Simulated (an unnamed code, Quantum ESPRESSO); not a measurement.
# 2H-YI2, 1 layer: response to a perpendicular field, part 4 of 6

How does 2H-YI2, 1 layer respond to a gate-like field without added charge?

Quantum ESPRESSO 7.5; plane-wave DFT, PBE, GBRV ultrasoft pseudopotentials; geometry and cross-check by the unnamed code with PAW datasets.

So far. Step 6 (Self-consistent run: field 0.1 V/Å): The dipole goes from 0.0000 to 0.0482 e Å, 0.4816 e Å per V/Å. Step 7 (Potential by pp.x): The slope in the vacuum is 0.100 eV/Å for an applied 0.10 V/Å, as it should be.

## Step 8: Ground state: field 0.2 V/Å

File f2.in:

```
&control
  prefix = 'f2'
  outdir = './out'
  pseudo_dir = './pseudo'
  calculation = 'scf'
  tprnfor = .true.
  tefield = .true.
  dipfield = .true.
/
&system
  ibrav = 0
  nat = 3
  ntyp = 2
  ecutwfc = 40
  ecutrho = 200
  occupations = 'smearing'
  smearing = 'fd'
  degauss = 0.004
  edir = 3
  emaxpos = 0.97
  eopreg = 0.04
  eamp = 0.00388938
/
&electrons
  conv_thr = 1e-09
  mixing_beta = 0.4
  electron_maxstep = 120
  mixing_mode = 'plain'
  startingpot = 'file'
/
ATOMIC_SPECIES
  I   126.9045  i_pbe_v1.uspp.F.UPF
  Y   88.9058  y_pbe_v1.4.uspp.F.UPF
CELL_PARAMETERS angstrom
  4.12499279485760 -0.00000000000000 -0.00000000000000
  -2.06249639742880 3.57234855077445 0.00000000000000
  -0.00000000000000 -0.00000000000000 21.17745602050000
ATOMIC_POSITIONS crystal
  I   0.333333333333 0.666666666667 0.406358414480
  Y   0.000000000000 -0.000000000000 0.500000007619
  I   0.333333333333 0.666666666667 0.593641577900
K_POINTS automatic
  6 6 1 0 0 0
```

On the command line:

```
$ cp -r out/f0.save out/f2.save
$ OMP_NUM_THREADS=1 mpirun -n 4 pw.x -nk 2 -in f2.in > f2.out
```

What it wrote:

```text
[banner, memory and clock lines left out]
Program PWSCF v.7.5 starts
[...]
number of electrons       =        25.00
     number of Kohn-Sham states=           17
     kinetic-energy cutoff     =      40.0000  Ry
     charge density cutoff     =     200.0000  Ry
[...]
number of k points=    20  Fermi-Dirac smearing, width (Ry)=  0.0040
[...]
Dense  grid:   100819 G-vectors     FFT dimensions: (  36,  36, 192)
[...]
The initial density is read from file :
[...]
negative rho (up, down):  2.662E-04 0.000E+00
[...]
Starting wfcs are   21 randomized atomic wfcs
[...]
negative rho (up, down):  2.642E-04 0.000E+00
[...]
estimated scf accuracy    <       0.02169766 Ry
[...]
negative rho (up, down):  2.641E-04 0.000E+00
[...]
estimated scf accuracy    <       0.04773913 Ry
[...]
negative rho (up, down):  2.645E-04 0.000E+00
[...]
estimated scf accuracy    <       0.00015398 Ry
[...]
negative rho (up, down):  2.649E-04 0.000E+00
[...]
estimated scf accuracy    <       0.00005557 Ry
[...]
negative rho (up, down):  2.653E-04 0.000E+00
[...]
estimated scf accuracy    <       0.00001050 Ry
[...]
negative rho (up, down):  2.655E-04 0.000E+00
[...]
estimated scf accuracy    <       0.00000123 Ry
[...]
negative rho (up, down):  2.656E-04 0.000E+00
[...]
estimated scf accuracy    <       0.00000020 Ry
[...]
negative rho (up, down):  2.656E-04 0.000E+00
[...]
estimated scf accuracy    <       0.00000003 Ry
[...]
negative rho (up, down):  2.656E-04 0.000E+00
[...]
estimated scf accuracy    <          2.4E-09 Ry
[...]
negative rho (up, down):  2.656E-04 0.000E+00
[...]
Computed dipole along edir(3) :
        Dipole                0.1818 Ry au,          0.4620 Debye
        Dipole field          0.0011 Ry au,
        E field amplitude [Ha a.u.]:  3.8894E-03
        Potential amp.        0.2155 Ry
        Total length         38.4188 bohr
[...]
the Fermi energy is     0.2033 ev
!    total energy              =    -224.39843684 Ry
     estimated scf accuracy    <          3.9E-10 Ry
     smearing contrib. (-TS)   =      -0.00295023 Ry
     internal energy E=F+TS    =    -224.39548661 Ry
[...]
one-electron contribution =    -564.34292181 Ry
     hartree contribution      =     284.31778044 Ry
     xc contribution           =    -124.26534817 Ry
     ewald contribution        =     179.89621971 Ry
     electric field correction =      -0.00121679 Ry
     convergence has been achieved in  10 iterations
     negative rho (up, down):  2.656E-04 0.000E+00
[...]
Total force =     0.002590     Total SCF correction =     0.000084
[...]
```

Numbers from this step:

| Item | Value |
| --- | --- |
| free energy | -3053.0963 eV |
| energy at zero smearing | -3053.0762 eV |
| Fermi energy | 0.2033 eV |
| dipole along the normal | 0.09619 e·Å |

The dipole goes from 0.0000 to 0.0962 e Å, 0.4808 e Å per V/Å.

## Step 9: Potential by pp.x

File f2.pot.in:

```
&inputpp
  prefix = 'f2'
  outdir = './out'
  filplot = 'f2.pot.dat'
  plot_num = 11
/
```

On the command line:

```
$ OMP_NUM_THREADS=1 mpirun -n 4 pp.x -in f2.pot.in > f2.pot.out
```

This step gave:

- slope of the potential above: 0.2000 eV/Å
- upper vacuum line continued to the top atoms, over the Fermi level: 3.459 eV
- slope of the potential below: 0.2000 eV/Å
- lower vacuum line continued to the bottom atoms, over the Fermi level: 3.847 eV

The slope in the vacuum is 0.200 eV/Å for an applied 0.20 V/Å, as it should be.

## Step 10: Band structure: field 0.2 V/Å

File f2.bands.in:

```
&control
  prefix = 'f2.bands'
  outdir = './out'
  pseudo_dir = './pseudo'
  calculation = 'bands'
  tefield = .true.
  dipfield = .true.
/
&system
  ibrav = 0
  nat = 3
  ntyp = 2
  ecutwfc = 40
  ecutrho = 200
  occupations = 'smearing'
  smearing = 'fd'
  degauss = 0.004
  edir = 3
  emaxpos = 0.97
  eopreg = 0.04
  eamp = 0.00388938
  nbnd = 18
/
&electrons
  conv_thr = 1e-07
  mixing_beta = 0.4
  electron_maxstep = 120
  mixing_mode = 'local-TF'
/
ATOMIC_SPECIES
  I   126.9045  i_pbe_v1.uspp.F.UPF
  Y   88.9058  y_pbe_v1.4.uspp.F.UPF
CELL_PARAMETERS angstrom
  4.12499279485760 -0.00000000000000 -0.00000000000000
  -2.06249639742880 3.57234855077445 0.00000000000000
  -0.00000000000000 -0.00000000000000 21.17745602050000
ATOMIC_POSITIONS crystal
  I   0.333333333333 0.666666666667 0.406358414480
  Y   0.000000000000 -0.000000000000 0.500000007619
  I   0.333333333333 0.666666666667 0.593641577900
K_POINTS crystal_b
4
  0.0000000000 0.0000000000 0.0000000000 14
  0.5000000000 0.0000000000 0.0000000000 14
  0.3333333333 0.3333333333 0.0000000000 14
  0.0000000000 0.0000000000 0.0000000000 1
```

On the command line:

```
$ cp -r out/f2.save out/f2.bands.save
$ cp out/f2.xml out/f2.bands.xml
$ OMP_NUM_THREADS=1 mpirun -n 4 pw.x -nk 4 -in f2.bands.in > f2.bands.out
```

What it wrote:

```text
[banner, memory and clock lines left out]
Program PWSCF v.7.5 starts
[citation notice left out]

[...]
bravais-lattice index     =            0
     lattice parameter (alat)  =       7.7951  a.u.
     unit-cell volume          =    2105.9469 (a.u.)^3
     number of atoms/cell      =            3
     number of atomic types    =            2
     number of electrons       =        25.00
     number of Kohn-Sham states=           18
     kinetic-energy cutoff     =      40.0000  Ry
     charge density cutoff     =     200.0000  Ry
     Exchange-correlation=  SLA  PW   PBX  PBC
                           (   1   4   3   4   0   0   0)

[...]
PseudoPot. # 1 for I  read from file:
     ./pseudo/i_pbe_v1.uspp.F.UPF
     Pseudo is Ultrasoft + core correction, Zval =  7.0
     Generated by new atomic code, or converted to UPF format
     Using radial grid of  893 points,  6 beta functions with:
                l(1) =   0
                l(2) =   0
                l(3) =   1
                l(4) =   1
                l(5) =   2
                l(6) =   2
     Q(r) pseudized with  8 coefficients,  rinner =    1.500   1.500   1.500
                                                       1.500   1.500

     PseudoPot. # 2 for Y  read from file:
     ./pseudo/y_pbe_v1.4.uspp.F.UPF
     Pseudo is Ultrasoft + core correction, Zval = 11.0
     Generated by new atomic code, or converted to UPF format
     Using radial grid of  885 points,  6 beta functions with:
                l(1) =   0
                l(2) =   0
                l(3) =   1
                l(4) =   1
                l(5) =   2
                l(6) =   2
     Q(r) pseudized with  8 coefficients,  rinner =    1.200   1.200   1.200
                                                       1.200   1.200

     atomic species   valence    mass     pseudopotential
     I                 7.00   126.90450     I ( 1.00)
     Y                11.00    88.90580     Y ( 1.00)

     No symmetry found

[...]
number of k points=    43  Fermi-Dirac smearing, width (Ry)=  0.0040
[...]
Dense  grid:   100819 G-vectors     FFT dimensions: (  36,  36, 192)

     Smooth grid:    72065 G-vectors     FFT dimensions: (  32,  32, 162)

     Check: negative core charge=   -0.000002

     The potential is recalculated from file :
     ./out/f2.bands.save/charge-density

     negative rho (up, down):  2.656E-04 0.000E+00

     Adding external electric field

     Computed dipole along edir(3) :
        Dipole                0.1818 Ry au,          0.4620 Debye
        Dipole field          0.0011 Ry au,

        E field amplitude [Ha a.u.]:  3.8894E-03
        Potential amp.        0.2155 Ry
        Total length         38.4188 bohr

     Starting wfcs are   21 randomized atomic wfcs

     Band Structure Calculation
     Davidson diagonalization with overlap

     ethr =  4.00E-10,  avg # of iterations = 48.3

     End of band structure calculation

          k = 0.0000 0.0000 0.0000 (  8967 PWs)   bands (ev):

   -43.4791 -23.5599 -23.4130 -23.4130 -14.2129 -13.8079  -5.3677  -3.4179
    -2.9559  -2.9559  -2.6667  -2.6667   0.6273   1.7413   1.8082   1.8082
     2.1052   2.1052

          k = 0.0357 0.0206 0.0000 (  8997 PWs)   bands (ev):

   -43.4790 -23.5594 -23.4147 -23.4133 -14.2066 -13.8050  -5.3572  -3.4214
    -3.0037  -2.9578  -2.6988  -2.6797   0.6224   1.7860   1.8031   1.8137
     2.0884   2.1240

[...]
```

Band numbers count within the set of bands kept for display. The electronic bands at the labelled points (eV, zero at the Fermi level; # counts the bands kept):

| point | #3 | #4 | #5 | #6 | #7 | #8 | #9 | #10 |
| --- | --- | --- | --- | --- | --- | --- | --- | --- |
| Γ | -3.16 | -3.16 | -2.87 | -2.87 | 0.42 | 1.54 | 1.60 | 1.60 |
| halfway | -4.19 | -3.49 | -3.35 | -3.22 | -0.02 | 1.65 | 1.94 | 1.98 |
| M | -4.65 | -3.71 | -3.50 | -3.33 | -0.36 | 2.24 | 2.50 | 2.81 |
| halfway | -4.62 | -4.04 | -3.92 | -3.51 | 0.02 | 2.31 | 2.57 | 2.77 |
| K | -4.67 | -4.58 | -4.30 | -3.53 | 0.47 | 1.88 | 2.39 | 2.83 |
| halfway | -4.31 | -3.75 | -3.47 | -3.33 | 0.01 | 1.52 | 2.07 | 2.31 |
| Γ | -3.16 | -3.16 | -2.87 | -2.87 | 0.42 | 1.54 | 1.60 | 1.60 |

Upper empty bands that drop with the field can be states of the vacuum, held by the sawtooth; they depend on the cell's width.

## Step 11: Self-consistent run: field 0.3 V/Å

f3.in, as its differences from the input of step 8:

```diff
@@ -1,3 +1,3 @@
 &control
-  prefix = 'f2'
+  prefix = 'f3'
   outdir = './out'
@@ -21,3 +21,3 @@
   eopreg = 0.04
-  eamp = 0.00388938
+  eamp = 0.00583407
 /
```

On the command line:

```
$ cp -r out/f0.save out/f3.save
$ OMP_NUM_THREADS=1 mpirun -n 4 pw.x -nk 2 -in f3.in > f3.out
```

What it wrote:

```text
[banner, memory and clock lines left out]
Program PWSCF v.7.5 starts
[...]
number of electrons       =        25.00
     number of Kohn-Sham states=           17
     kinetic-energy cutoff     =      40.0000  Ry
     charge density cutoff     =     200.0000  Ry
[...]
number of k points=    20  Fermi-Dirac smearing, width (Ry)=  0.0040
[...]
Dense  grid:   100819 G-vectors     FFT dimensions: (  36,  36, 192)
[...]
The initial density is read from file :
[...]
negative rho (up, down):  2.662E-04 0.000E+00
[...]
Starting wfcs are   21 randomized atomic wfcs
[...]
negative rho (up, down):  2.611E-04 0.000E+00
[...]
estimated scf accuracy    <       0.04946194 Ry
[...]
negative rho (up, down):  2.604E-04 0.000E+00
[...]
estimated scf accuracy    <       0.10835760 Ry
[...]
negative rho (up, down):  2.600E-04 0.000E+00
[...]
estimated scf accuracy    <       0.00055536 Ry
[...]
negative rho (up, down):  2.621E-04 0.000E+00
[...]
estimated scf accuracy    <       0.00004064 Ry
[...]
negative rho (up, down):  2.638E-04 0.000E+00
[...]
estimated scf accuracy    <       0.00000189 Ry
[...]
negative rho (up, down):  2.645E-04 0.000E+00
[...]
estimated scf accuracy    <       0.00000236 Ry
[...]
negative rho (up, down):  2.646E-04 0.000E+00
[...]
estimated scf accuracy    <       0.00000069 Ry
[...]
negative rho (up, down):  2.647E-04 0.000E+00
[...]
estimated scf accuracy    <       0.00000018 Ry
[...]
negative rho (up, down):  2.648E-04 0.000E+00
[...]
estimated scf accuracy    <          7.6E-09 Ry
[...]
negative rho (up, down):  2.648E-04 0.000E+00
[...]
estimated scf accuracy    <          1.2E-09 Ry
[...]
negative rho (up, down):  2.648E-04 0.000E+00
[...]
estimated scf accuracy    <          1.6E-09 Ry
[...]
negative rho (up, down):  2.648E-04 0.000E+00
[...]
Computed dipole along edir(3) :
        Dipole                0.2728 Ry au,          0.6934 Debye
        Dipole field          0.0016 Ry au,
        E field amplitude [Ha a.u.]:  5.8341E-03
        Potential amp.        0.3232 Ry
        Total length         38.4188 bohr
[...]
the Fermi energy is     0.2162 ev
!    total energy              =    -224.39932112 Ry
     estimated scf accuracy    <          1.3E-10 Ry
     smearing contrib. (-TS)   =      -0.00295046 Ry
     internal energy E=F+TS    =    -224.39637067 Ry
[...]
one-electron contribution =    -564.33883213 Ry
     hartree contribution      =     284.31411165 Ry
     xc contribution           =    -124.26513090 Ry
     ewald contribution        =     179.89621971 Ry
     electric field correction =      -0.00273900 Ry
     convergence has been achieved in  12 iterations
     negative rho (up, down):  2.648E-04 0.000E+00
[...]
Total force =     0.003866     Total SCF correction =     0.000051
[...]
```

Numbers from this step:

| Property | Result |
| --- | --- |
| free energy | -3053.1083 eV |
| energy at zero smearing | -3053.0882 eV |
| Fermi energy | 0.2162 eV |
| dipole along the normal | 0.1444 e·Å |

The dipole goes from 0.0000 to 0.1444 e Å, 0.4811 e Å per V/Å.

## Step 12: Potential by pp.x

File f3.pot.in:

```
&inputpp
  prefix = 'f3'
  outdir = './out'
  filplot = 'f3.pot.dat'
  plot_num = 11
/
```

On the command line:

```
$ OMP_NUM_THREADS=1 mpirun -n 4 pp.x -in f3.pot.in > f3.pot.out
```

Read from the output:

| Quantity | Value |
| --- | --- |
| slope of the potential above | 0.3000 eV/Å |
| upper vacuum line continued to the top atoms, over the Fermi level | 3.366 eV |
| slope of the potential below | 0.3000 eV/Å |
| lower vacuum line continued to the bottom atoms, over the Fermi level | 3.948 eV |

The slope in the vacuum is 0.300 eV/Å for an applied 0.30 V/Å, as it should be.

Each curve counts from the Fermi level of its own run.

The potential energy (potential at 0 V/Å) oscillates, so the rows of the table below give means over windows of 1 Å about each position, cut where the curve ends. Its maxima inside the range that stand out by 2 % of the span (Å: eV): 9.6: -3.10, 11.6: -3.10. Its minima: 8.6: -13.4, 10.6: -16.0, 12.6: -13.4.

The runs together. Potential energy against z; means over each step:

```
z (Å)  potential at 0 V/Å (eV)  potential at 0.1 V/Å (eV)  potential at 0.2 V/Å (eV)  potential at 0.3 V/Å (eV)
    0                     3.65                       3.00                       2.34                       1.69
    1                     3.65                       2.99                       2.33                       1.67
    2                     3.65                       3.09                       2.53                       1.97
    3                     3.65                       3.19                       2.73                       2.27
    4                     3.65                       3.29                       2.93                       2.57
    5                     3.65                       3.39                       3.12                       2.86
    6                     3.62                       3.45                       3.29                       3.13
    7                     3.01                       2.93                       2.86                       2.78
    8                    -5.43                      -5.46                      -5.50                      -5.53
    9                    -9.47                      -9.49                      -9.51                      -9.53
   10                    -8.03                      -8.04                      -8.05                      -8.06
   11                    -10.2                      -10.2                      -10.2                      -10.2
   12                    -7.71                      -7.69                      -7.67                      -7.65
   13                    -7.93                      -7.91                      -7.88                      -7.85
   14                     2.54                       2.61                       2.67                       2.74
   15                     3.60                       3.74                       3.90                       4.05
   16                     3.65                       3.89                       4.14                       4.39
   17                     3.65                       4.00                       4.35                       4.69
   18                     3.65                       4.10                       4.55                       4.99
   19                     3.65                       4.20                       4.75                       5.29
   20                     3.65                       4.30                       4.95                       5.59
   21                     3.65                       3.93                       4.22                       4.50
```

(Continued in part 5 of 6.)

[Logs are printed without paths, hosts, clocks, repeated set-up lines and the standing remarks that a program may print on its own settings, such as how far it seeks lower states.]

[Hosts, paths, dates, database ids (printed as entryN), source tags and the programs' standing remarks are cut or masked in the printed files.]

[Maps of the electrostatic potential energy from the unnamed code leave out the sawtooth potential of an applied field or a dipole correction, so their vacuum need not be flat; planar profiles and work functions include it.]
